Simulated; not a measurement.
# linear V chain under tension and compression, part 2 of 3

Aim: how do moment and conductance of the linear V chain follow its length?

DFT PBE, plane waves, PAW; relaxation of a chain's period (the session's first sound run).

So far, absolute moment (μB): step 2 (relaxing the period) 4.06.

### Step 3. The chain at a fixed length, period over the relaxed period 0.88, k-mesh 1×1×35

This step: DFT PBE, plane waves, PAW; channels and complex bands of a perfect chain.

The period is set to 0.88 times the relaxed one: shorter bonds widen the bands.

The cell differs from the one that the last finished run ended in (c 2.627 → 2.312 Å).

input.yaml

```yaml
crystal:
  lattice:
    - [7.5, 0.0, 0.0]
    - [0.0, 7.5, 0.0]
    - [0.0, 0.0, 2.3116798419]
  atoms:
    - { symbol: V, position: [0.5, 0.5, 0.0], spin: 2.96 }
magnetization:
  spin_polarized: true
kpoints:
  mp_grid: { grid: [1, 1, 35] }
scf:
  occupations: { method: fermi_dirac, width: 0.05 }
hamiltonian:
  xc: pbe
output:
  transmission:
    e_range: [-2, 2]
    de: 0.035
    kmesh: [1, 1]
    reduced_basis: true
    leads: [[0, 0]]
  stress: true
```

Launch:

```
$ dft run input.yaml --threads 4 --pin off --max-ram 8192MiB --backend cpu --events-out ev --progress --plain --runs-dir out
```

Numbers of over 12 decimals in the logs are rounded to 6 here.

The log of the run:

```text
[...]
Crystal: 1 atoms, lattice volume = 130.032 Å³
Basis set: ecut = 420 eV, 2527 PW (Γ)
Bands: 12, of which v1, the nominal top of the filled ones, is band 7 counted from 1 (6 counted from 0)
Symmetry: 16 space group operations
[...]
k-points: 18 of 35
[...]
Starting moments: Σ|m| = 2.96 μB on 1 of 1 site
[...]
SCF iter   1: F=—  HF=-2907.610351 eV  |F-HF|=—  |Δ(HF+E_count)|=         —  Δρ=3.37e-2 (↑1.46e-2 ↓3.37e-2)  dr2=1.70e0  dr2_m=6.07e-1  M=2.261 μB ∫|m|=2.261 μB  β_m=0.30  ethr=3.10e-3  ⟨swp⟩=5.8  Hψ=2505  notcnv=0
[...]
SCF iter  10: F=-2908.342461 eV  HF=-2908.342461 eV  |F-HF|=3.09e-9  |Δ(HF+E_count)|=   8.25e-8  Δρ=2.44e-6 (↑1.78e-6 ↓2.44e-6)  dr2=2.35e-9  dr2_m=4.94e-9  M=2.083 μB ∫|m|=2.083 μB  ethr=7.69e-10  ⟨swp⟩=3.4  Hψ=1618  notcnv=0
SCF 1 converged in 10 iterations: F = -2908.342461 eV  dr2 = 2.35e-9
[...]
transmission: 6 of 36 steps passed
transmission: 9 of 36 steps passed
[...]
transmission: 36 of 36 steps passed
SCF converged after 10 iterations
Magnetization: 2.0829 μB (7.5414 up, 5.4586 down)
Absolute magnetization: 2.0832 μB (∫|ρ↑−ρ↓|, with the PAW one-centre terms)
[...]
Per-site moments (μB) at R_I (Å): [(1.405516, 0.953568)]
Free energy (F): -2908.342461 eV
[...]
Internal energy: -2908.319679 eV  (E = F + TS)
E sigma→0 (E₀):  -2908.331070 eV
Entropy (-TS):   -0.022782 eV (-22.782 meV/atom)
Fermi energy:    -1.567923 eV
[...]
--- Stress (GPa, compression-positive) ---
       -0.275856       0.000000       0.000000
        0.000000      -0.275856       0.000000
        0.000000       0.000000      -2.748682
  P = ⅓ Tr σ = -1.1001 GPa (-11.001 kbar)
--- Band table (eV; the first three rows and the last of 36) ---
  k-point 0 ↑: bands = [... 3 lower, -38.8517, -4.8449, -3.1105, -2.3401, -2.3210, -0.3249, -0.3249, 0.7971, ... 1 higher]
  k-point 1 ↑: bands = [... 3 lower, -38.8652, -4.8040, -3.0906, -2.3312, -2.3124, -0.3630, -0.3630, 0.8248, ... 1 higher]
  k-point 2 ↑: bands = [... 3 lower, -38.9052, -4.6823, -3.0309, -2.3050, -2.2868, -0.4716, -0.4716, 0.9047, ... 1 higher]
  k-point 17 ↓: bands = [... 3 lower, -38.2474, -2.3159, -2.3159, 0.6828, 0.6883, 1.4474, 3.1445, 7.1698, ... 1 higher]
--- Transmission ---
  basis      : 497 plane waves across, 3 finite elements along
  points     : 1, standing for a mesh of 1 x 1
  filling    : by the input's occupations and mesh, since the crystals that have channels conduct as metals do. If one of these is a semiconductor, that mesh has misplaced its level
  energies   : 115 from -2.000000 to 1.990000 eV about the Fermi level, 0.035000 eV apart; the leads are filled to 0.000000 eV, and channels, transmission and decay are at -0.005000 eV
  crystal 0  : V1, at the sites [0, 0], period 2.3117 Å: whole cells are its period
    offset         : up to 0.0000 Å between an atom of the period and one for which it stands
    filled         : 4.9 meV under the level at which it is neutral
    channels       : 6.000000e0 up, 4.000000e0 down
    conductance    : 6.8872e14 S/m² at 300 K; may be off by some 0.0 % by where its bands' edges are placed, 0.0 % from the distance to neutral
```

Run time: 18 s. Hardware: 4 threads of Arm Neoverse V1, shared host; peak memory 0.45 GiB; 60 s of CPU time.

This step gave:

```yaml
energy_at_zero_smearing: -2908.3311 eV
total_moment: 2.083 μB
absolute_moment: 2.083 μB
channels_at_the_energy_nearest_the_fermi_level_spin_up: 6
channels_at_the_energy_nearest_the_fermi_level_spin_down: 4
conductance_of_the_lead_as_this_run_defines_it: 5.000 G₀
band_gap: 0 eV
```

The open channels of the lead by energy, zero at the Fermi level:

| energy (eV) | spin up | spin down |
| --- | --- | --- |
| -2.00 | 1 | 1 |
| -1.90 | 1 | 1 |
| -1.79 | 3 | 1 |
| -1.69 | 3 | 1 |
| -1.58 | 3 | 1 |
| -1.48 | 4 | 1 |
| -1.37 | 4 | 1 |
| -1.23 | 4 | 1 |
| -1.12 | 4 | 1 |
| -1.02 | 4 | 1 |
| -0.92 | 4 | 1 |
| -0.81 | 4 | 1 |
| -0.70 | 6 | 3 |
| -0.60 | 6 | 3 |
| -0.49 | 6 | 3 |
| -0.39 | 6 | 4 |
| -0.28 | 6 | 4 |
| -0.18 | 6 | 4 |
| -0.07 | 6 | 4 |
| -0.01 | 6 | 4 |
| 0.07 | 6 | 4 |
| 0.17 | 6 | 4 |
| 0.28 | 6 | 4 |
| 0.38 | 6 | 4 |
| 0.48 | 4 | 4 |
| 0.59 | 4 | 4 |
| 0.69 | 4 | 4 |
| 0.80 | 4 | 4 |
| 0.91 | 4 | 5 |
| 1.01 | 4 | 6 |
| 1.11 | 4 | 6 |
| 1.22 | 4 | 6 |
| 1.36 | 2 | 6 |
| 1.47 | 2 | 6 |
| 1.57 | 2 | 6 |
| 1.68 | 1 | 6 |
| 1.78 | 1 | 6 |
| 1.89 | 1 | 6 |
| 1.99 | 1 | 6 |

Site moment by atom:

| atom | site moment (μB) |
| --- | --- |
| V1 | 1.41 |

At the computed energy nearest the Fermi level there are 6 spin-up and 4 spin-down channels, and the thermal average gives 5.00 G₀.

### Step 4. At a set period, period over the relaxed period 0.92, k-mesh 1×1×34

The period is set to 0.92 times the relaxed one: shorter bonds widen the bands.

The cell differs from the one that the last finished run ended in (c 2.312 → 2.417 Å).

Changes to input.yaml since step 3:

```diff
@@ -4,3 +4,3 @@
     - [0.0, 7.5, 0.0]
-    - [0.0, 0.0, 2.3116798419]
+    - [0.0, 0.0, 2.4167561984]
   atoms:
@@ -10,3 +10,3 @@
 kpoints:
-  mp_grid: { grid: [1, 1, 35] }
+  mp_grid: { grid: [1, 1, 34] }
 scf:
```

The log of the run:

```text
[...]
Crystal: 1 atoms, lattice volume = 135.943 Å³
Basis set: ecut = 420 eV, 2633 PW (Γ)
Bands: 12, of which v1, the nominal top of the filled ones, is band 7 counted from 1 (6 counted from 0)
Symmetry: 16 space group operations
[...]
k-points: 18 of 34
[...]
Starting moments: Σ|m| = 2.96 μB on 1 of 1 site
[...]
--- Transmission ---
  basis      : 497 plane waves across, 3 finite elements along
  points     : 1, standing for a mesh of 1 x 1
[...]
crystal 0  : V1, at the sites [0, 0], period 2.4168 Å: whole cells are its period
[...]
filled         : 1.0 meV under the level at which it is neutral
    channels       : 6.000000e0 up, 1.000000e0 down
[...]
[key lines of the parts left out:]
SCF converged after 12 iterations
Magnetization: 4.0963 μB (8.5482 up, 4.4518 down)
Free energy (F): -2908.318623 eV
Fermi energy:    -1.338562 eV
P = ⅓ Tr σ = 0.9563 GPa (9.563 kbar)
```

It took 22 s on 4 threads; peak memory 0.48 GiB; 76 s of CPU time.

At the computed energy nearest the Fermi level there are 6 spin-up and 1 spin-down channels, and the thermal average gives 3.46 G₀.

Between step 3 and this run (period over the relaxed period 0.92 and k-mesh 1×1×34) the value for the conductance of the lead as this run defines it moves from 5.00 G₀ to 3.46 G₀ (-31 %).

### Step 5. The chain at a fixed length, period over the relaxed period 0.96, k-mesh 1×1×32

The period is set to 0.96 times the relaxed one: shorter bonds widen the bands.

The cell differs from the one that the last finished run ended in (c 2.417 → 2.522 Å).

Changes to input.yaml since step 4:

```diff
@@ -4,3 +4,3 @@
     - [0.0, 7.5, 0.0]
-    - [0.0, 0.0, 2.4167561984]
+    - [0.0, 0.0, 2.5218325548]
   atoms:
@@ -10,3 +10,3 @@
 kpoints:
-  mp_grid: { grid: [1, 1, 34] }
+  mp_grid: { grid: [1, 1, 32] }
 scf:
```

The log of the run:

```text
[...]
Crystal: 1 atoms, lattice volume = 141.853 Å³
Basis set: ecut = 420 eV, 2769 PW (Γ)
Bands: 12, of which v1, the nominal top of the filled ones, is band 7 counted from 1 (6 counted from 0)
Symmetry: 16 space group operations
[...]
k-points: 17 of 32
[...]
Starting moments: Σ|m| = 2.96 μB on 1 of 1 site
[...]
--- Transmission ---
  basis      : 497 plane waves across, 4 finite elements along
  points     : 1, standing for a mesh of 1 x 1
[...]
crystal 0  : V1, at the sites [0, 0], period 2.5218 Å: whole cells are its period
[...]
filled         : 1.8 meV under the level at which it is neutral
    channels       : 6.000000e0 up, 1.000000e0 down
[...]
[key lines of the parts left out:]
SCF converged after 12 iterations
Magnetization: 4.0629 μB (8.5314 up, 4.4686 down)
Free energy (F): -2908.405557 eV
Fermi energy:    -1.490711 eV
P = ⅓ Tr σ = 0.3272 GPa (3.272 kbar)
```

Wall time 27 s (4 threads); peak memory 0.52 GiB.

At the computed energy nearest the Fermi level there are 6 spin-up and 1 spin-down channels, and the thermal average gives 3.43 G₀.

Between step 3 and this run (period over the relaxed period 0.96 and k-mesh 1×1×32) the value for the conductance of the lead as this run defines it moves from 5.00 G₀ to 3.43 G₀ (-31 %).

### Step 6. At a set period, period over the relaxed period 1, k-mesh 1×1×31

The period is set to 1.0 times the relaxed one, as the point of reference.

Changes to input.yaml since step 5:

```diff
@@ -4,3 +4,3 @@
     - [0.0, 7.5, 0.0]
-    - [0.0, 0.0, 2.5218325548]
+    - [0.0, 0.0, 2.6269089113]
   atoms:
@@ -10,3 +10,3 @@
 kpoints:
-  mp_grid: { grid: [1, 1, 32] }
+  mp_grid: { grid: [1, 1, 31] }
 scf:
```

The log of the run:

```text
[...]
Crystal: 1 atoms, lattice volume = 147.764 Å³
Basis set: ecut = 420 eV, 2913 PW (Γ)
Bands: 12, of which v1, the nominal top of the filled ones, is band 7 counted from 1 (6 counted from 0)
Symmetry: 16 space group operations
[...]
k-points: 16 of 31
[...]
Starting moments: Σ|m| = 2.96 μB on 1 of 1 site
[...]
--- Transmission ---
  basis      : 497 plane waves across, 4 finite elements along
  points     : 1, standing for a mesh of 1 x 1
[...]
crystal 0  : V1, at the sites [0, 0], period 2.6269 Å: whole cells are its period
[...]
filled         : 3.8 meV over the level at which it is neutral
    channels       : 5.000000e0 up, 1.000000e0 down
[...]
[key lines of the parts left out:]
SCF converged after 19 iterations
Magnetization: 4.0358 μB (8.5179 up, 4.4821 down)
Free energy (F): -2908.429675 eV
Fermi energy:    -1.628252 eV
P = ⅓ Tr σ = -0.1361 GPa (-1.361 kbar)
```

It took 26 s on 4 threads; peak memory 0.52 GiB.

Table of open channels of the lead by energy, zero at the Fermi level:

| energy (eV) | spin up | spin down |
| --- | --- | --- |
| -2.000 | 1 | 0 |
| -1.895 | 1 | 0 |
| -1.790 | 1 | 0 |
| -1.685 | 1 | 0 |
| -1.615 | 3 | 1 |
| -1.510 | 3 | 1 |
| -1.405 | 3 | 1 |
| -1.300 | 4 | 1 |
| -1.195 | 4 | 1 |
| -1.090 | 4 | 1 |
| -0.985 | 4 | 1 |
| -0.915 | 4 | 1 |
| -0.810 | 4 | 1 |
| -0.705 | 4 | 1 |
| -0.600 | 5 | 1 |
| -0.495 | 6 | 1 |
| -0.390 | 6 | 1 |
| -0.285 | 6 | 1 |
| -0.215 | 6 | 1 |
| -0.110 | 6 | 1 |
| -0.005 | 5 | 1 |
| 0.100 | 5 | 1 |
| 0.205 | 4 | 1 |
| 0.310 | 4 | 1 |
| 0.415 | 3 | 1 |
| 0.485 | 3 | 1 |
| 0.590 | 3 | 1 |
| 0.695 | 3 | 1 |
| 0.800 | 3 | 2 |
| 0.905 | 3 | 4 |
| 1.010 | 1 | 4 |
| 1.115 | 1 | 4 |
| 1.185 | 3 | 4 |
| 1.290 | 3 | 4 |
| 1.395 | 3 | 4 |
| 1.500 | 3 | 4 |
| 1.605 | 3 | 4 |
| 1.710 | 3 | 4 |
| 1.815 | 3 | 4 |
| 1.885 | 3 | 4 |

At the computed energy nearest the Fermi level there are 5 spin-up and 1 spin-down channels, and the thermal average gives 3.19 G₀.

Between step 3 and this run (period over the relaxed period 1 and k-mesh 1×1×31) the value for the conductance of the lead as this run defines it moves from 5.00 G₀ to 3.19 G₀ (-36 %).

### Step 7. At a set period, period over the relaxed period 1.04, k-mesh 1×1×30

The period is set to 1.04 times the relaxed one: longer bonds narrow the bands.

The cell differs from the one that the last finished run ended in (c 2.627 → 2.732 Å).

Changes to input.yaml since step 6:

```diff
@@ -4,3 +4,3 @@
     - [0.0, 7.5, 0.0]
-    - [0.0, 0.0, 2.6269089113]
+    - [0.0, 0.0, 2.7319852677]
   atoms:
@@ -10,3 +10,3 @@
 kpoints:
-  mp_grid: { grid: [1, 1, 31] }
+  mp_grid: { grid: [1, 1, 30] }
 scf:
```

The log of the run:

```text
[...]
Crystal: 1 atoms, lattice volume = 153.674 Å³
Basis set: ecut = 420 eV, 3057 PW (Γ)
Bands: 12, of which v1, the nominal top of the filled ones, is band 7 counted from 1 (6 counted from 0)
Symmetry: 16 space group operations
[...]
k-points: 16 of 30
[...]
Starting moments: Σ|m| = 2.96 μB on 1 of 1 site
[...]
--- Transmission ---
  basis      : 497 plane waves across, 4 finite elements along
  points     : 1, standing for a mesh of 1 x 1
[...]
crystal 0  : V1, at the sites [0, 0], period 2.7320 Å: whole cells are its period
[...]
filled         : 4.0 meV over the level at which it is neutral
    channels       : 5.000000e0 up, 1.000000e0 down
[...]
[key lines of the parts left out:]
SCF converged after 26 iterations
Magnetization: 4.0123 μB (8.5061 up, 4.4939 down)
Free energy (F): -2908.410373 eV
Fermi energy:    -1.743778 eV
P = ⅓ Tr σ = -0.4619 GPa (-4.619 kbar)
```

Run time: 27 s. Hardware: 4 threads; peak memory 0.52 GiB; 92 s of CPU time.

At the computed energy nearest the Fermi level there are 5 spin-up and 1 spin-down channels, and the thermal average gives 3.04 G₀. The change of length costs 0.020 eV a cell and leaves an absolute moment of 4.01 μB a cell.

Between step 3 and this run (period over the relaxed period 1.04 and k-mesh 1×1×30) the value for the conductance of the lead as this run defines it moves from 5.00 G₀ to 3.04 G₀ (-39 %).

### Step 8. At a set period, period over the relaxed period 1.08, k-mesh 1×1×29

The period is set to 1.08 times the relaxed one: longer bonds narrow the bands.

Changes to input.yaml since step 7:

```diff
@@ -4,3 +4,3 @@
     - [0.0, 7.5, 0.0]
-    - [0.0, 0.0, 2.7319852677]
+    - [0.0, 0.0, 2.8370616242]
   atoms:
@@ -10,3 +10,3 @@
 kpoints:
-  mp_grid: { grid: [1, 1, 30] }
+  mp_grid: { grid: [1, 1, 29] }
 scf:
```

The log of the run:

```text
[...]
Crystal: 1 atoms, lattice volume = 159.585 Å³
Basis set: ecut = 420 eV, 3145 PW (Γ)
Bands: 12, of which v1, the nominal top of the filled ones, is band 7 counted from 1 (6 counted from 0)
Symmetry: 16 space group operations
[...]
k-points: 15 of 29
[...]
Starting moments: Σ|m| = 2.96 μB on 1 of 1 site
[...]
--- Transmission ---
  basis      : 497 plane waves across, 4 finite elements along
  points     : 1, standing for a mesh of 1 x 1
[...]
crystal 0  : V1, at the sites [0, 0], period 2.8371 Å: whole cells are its period
[...]
filled         : 1.1 meV over the level at which it is neutral
    channels       : 5.000000e0 up, 1.000000e0 down
[...]
[key lines of the parts left out:]
SCF converged after 19 iterations
Magnetization: 4.0088 μB (8.5044 up, 4.4956 down)
Free energy (F): -2908.361425 eV
Fermi energy:    -1.845453 eV
P = ⅓ Tr σ = -0.6855 GPa (-6.855 kbar)
```

It took 16 s on 4 threads; peak memory 0.46 GiB.

At the computed energy nearest the Fermi level there are 5 spin-up and 1 spin-down channels, and the thermal average gives 3.01 G₀. The change of length costs 0.071 eV a cell and leaves an absolute moment of 4.01 μB a cell.

For the conductance of the lead as this run defines it, step 3 gave 5.00 G₀; this run, with period over the relaxed period 1.08 and k-mesh 1×1×29, gives 3.01 G₀ (-40 %).

### Step 9. At a set period, period over the relaxed period 1.13, k-mesh 1×1×27

The period is set to 1.13 times the relaxed one: longer bonds narrow the bands.

The cell differs from the one that the last finished run ended in (c 2.837 → 2.968 Å).

Changes to input.yaml since step 8:

```diff
@@ -4,3 +4,3 @@
     - [0.0, 7.5, 0.0]
-    - [0.0, 0.0, 2.8370616242]
+    - [0.0, 0.0, 2.9684070697]
   atoms:
@@ -10,3 +10,3 @@
 kpoints:
-  mp_grid: { grid: [1, 1, 29] }
+  mp_grid: { grid: [1, 1, 27] }
 scf:
```

The log of the run:

```text
[...]
Crystal: 1 atoms, lattice volume = 166.973 Å³
Basis set: ecut = 420 eV, 3265 PW (Γ)
Bands: 12, of which v1, the nominal top of the filled ones, is band 7 counted from 1 (6 counted from 0)
Symmetry: 16 space group operations
[...]
k-points: 14 of 27
[...]
Starting moments: Σ|m| = 2.96 μB on 1 of 1 site
[...]
--- Transmission ---
  basis      : 497 plane waves across, 4 finite elements along
  points     : 1, standing for a mesh of 1 x 1
[...]
crystal 0  : V1, at the sites [0, 0], period 2.9684 Å: whole cells are its period
[...]
filled         : 0.8 meV over the level at which it is neutral
    channels       : 5.000000e0 up, 1.000000e0 down
[...]
[key lines of the parts left out:]
SCF converged after 15 iterations
Magnetization: 4.0307 μB (8.5153 up, 4.4847 down)
Free energy (F): -2908.275622 eV
Fermi energy:    -1.951889 eV
P = ⅓ Tr σ = -0.8515 GPa (-8.515 kbar)
```

Elapsed: 17 s, on 4 threads; peak memory 0.46 GiB; 58 s of CPU time.

The open channels of the lead by energy, zero at the Fermi level:

| energy (eV) | spin up | spin down |
| --- | --- | --- |
| -2.00 | 1 | 0 |
| -1.90 | 1 | 0 |
| -1.79 | 1 | 0 |
| -1.69 | 1 | 0 |
| -1.58 | 1 | 0 |
| -1.48 | 1 | 0 |
| -1.37 | 1 | 0 |
| -1.23 | 1 | 1 |
| -1.12 | 1 | 1 |
| -1.02 | 1 | 1 |
| -0.92 | 3 | 1 |
| -0.81 | 4 | 1 |
| -0.70 | 4 | 1 |
| -0.60 | 4 | 1 |
| -0.49 | 5 | 1 |
| -0.39 | 5 | 1 |
| -0.28 | 5 | 1 |
| -0.18 | 6 | 1 |
| -0.07 | 5 | 1 |
| -0.01 | 5 | 1 |
| 0.07 | 5 | 1 |
| 0.17 | 3 | 1 |
| 0.28 | 3 | 1 |
| 0.38 | 3 | 1 |
| 0.48 | 3 | 1 |
| 0.59 | 1 | 1 |
| 0.69 | 1 | 1 |
| 0.80 | 1 | 1 |
| 0.91 | 1 | 1 |
| 1.01 | 1 | 1 |
| 1.11 | 1 | 1 |
| 1.22 | 1 | 1 |
| 1.36 | 1 | 1 |
| 1.47 | 1 | 4 |
| 1.57 | 2 | 4 |
| 1.68 | 2 | 4 |
| 1.78 | 2 | 4 |
| 1.89 | 2 | 4 |
| 1.99 | 2 | 4 |

At the computed energy nearest the Fermi level there are 5 spin-up and 1 spin-down channels, and the thermal average gives 2.99 G₀. The change of length costs 0.158 eV a cell and leaves an absolute moment of 4.03 μB a cell.

Between step 3 and this run (period over the relaxed period 1.13 and k-mesh 1×1×27) the value for the conductance of the lead as this run defines it moves from 5.00 G₀ to 2.99 G₀ (-40 %).

(Continued in part 3 of 3.)

[Logs are printed without paths, hosts, clocks, repeated set-up lines and the standing remarks that a program may print on its own settings, such as how far it seeks lower states.]

[Hosts, paths, dates, database ids (printed as entryN), source tags and the programs' standing remarks are cut or masked in the printed files.]
